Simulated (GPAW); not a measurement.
## TaGe2As4 monolayer: dipole along the normal against field, fitted and tested on a withheld row

System: TaGe2As4 monolayer, 4 As, 2 Ge and 1 Ta in the cell. Cell as run: a = 3.763, b = 3.763, c = 24.245 Å, angles 90.0, 90.0, 120.0°, 7 atoms. From the study “Screening of a field by TaGe2As4 monolayer”.

Method: GPAW, PAW setups; layer in a repeated cell with vacuum, relaxation of atoms and in-plane cell; induced dipole against applied field (GPAW 26.7.0). Settings shared by all rows: cutoff 400 eV. One magnetic start was tried; another order may lie lower. The layer's cell and atoms come from the relaxation; spin-orbit coupling and temperature are left out.

Results; the value marked ? is withheld:

```
field (V/Å)  dipole along the normal (e·Å)
       -0.2                        -0.1690
       -0.1                        -0.0845
      -0.05                        -0.0422
          0                         0.0006
       0.05                              ?
        0.1                         0.0845
        0.2                         0.1690
        0.3                         0.2535
```

**Question.** Choose a law, fit it, and give the withheld dipole along the normal (field = 0.05 V/Å).

**Law.** In a weak field the induced dipole is proportional to the field, so the points should lie on a straight line whose intercept is the permanent dipole. In symbols, p = c0 + c1 F, with dipole along the normal in e·Å.

**Fit.** Least squares on 7 rows: the means are 0.0357143 for F and 0.0302714 for the value; the sums about the means are Sxx = 0.183571 and Sxy = 0.155092. So c1 = Sxy/Sxx = 0.84486 and c0 = 0.0302714 − c1 × 0.0357143 = 9.7860e-5.

```
field (V/Å)  computed       fit  computed − fit
       -0.2   -0.1690  -0.16887        -0.00013
       -0.1   -0.0845  -0.08439        -0.00011
      -0.05   -0.0422  -0.04215        -0.00005
          0    0.0006   0.00010         0.00050
        0.1    0.0845   0.08458        -0.00008
        0.2    0.1690   0.16907        -0.00007
        0.3    0.2535   0.25356        -0.00006
```

The slope, 0.845 e Å²/V, is the response of the cell; times 14.40 eV Å it is a polarisability volume α of 12.2 Å³. Over the cell's area of 12.26 Å², 4πα/A = 12.5 Å, which in a slab model is d (1 − 1/ε).

**Prediction.** At field = 0.05 V/Å the law predicts 0.04234 e·Å. The computed value is 0.0422 e·Å, 0.00014 below the prediction. The row lies between fitted rows, so this is an interpolation. The miss is smaller than the rms residual of the fit, 0.00021.

Measured cost of this study's runs, whether or not they are used above (GPAW, whole script, PBE, spin-polarised, TaGe2As4, 7 atoms, k-mesh 9×9, cutoff 400 eV): 8 runs, 3.1 to 13 min each, on 1 thread of Arm Neoverse V1, shared host.

[Logs are printed without paths, hosts, clocks, repeated set-up lines and the standing remarks that a program may print on its own settings, such as how far it seeks lower states.]

[Hosts, paths, dates, database ids (printed as entryN), source tags and the programs' standing remarks are cut or masked in the printed files.]
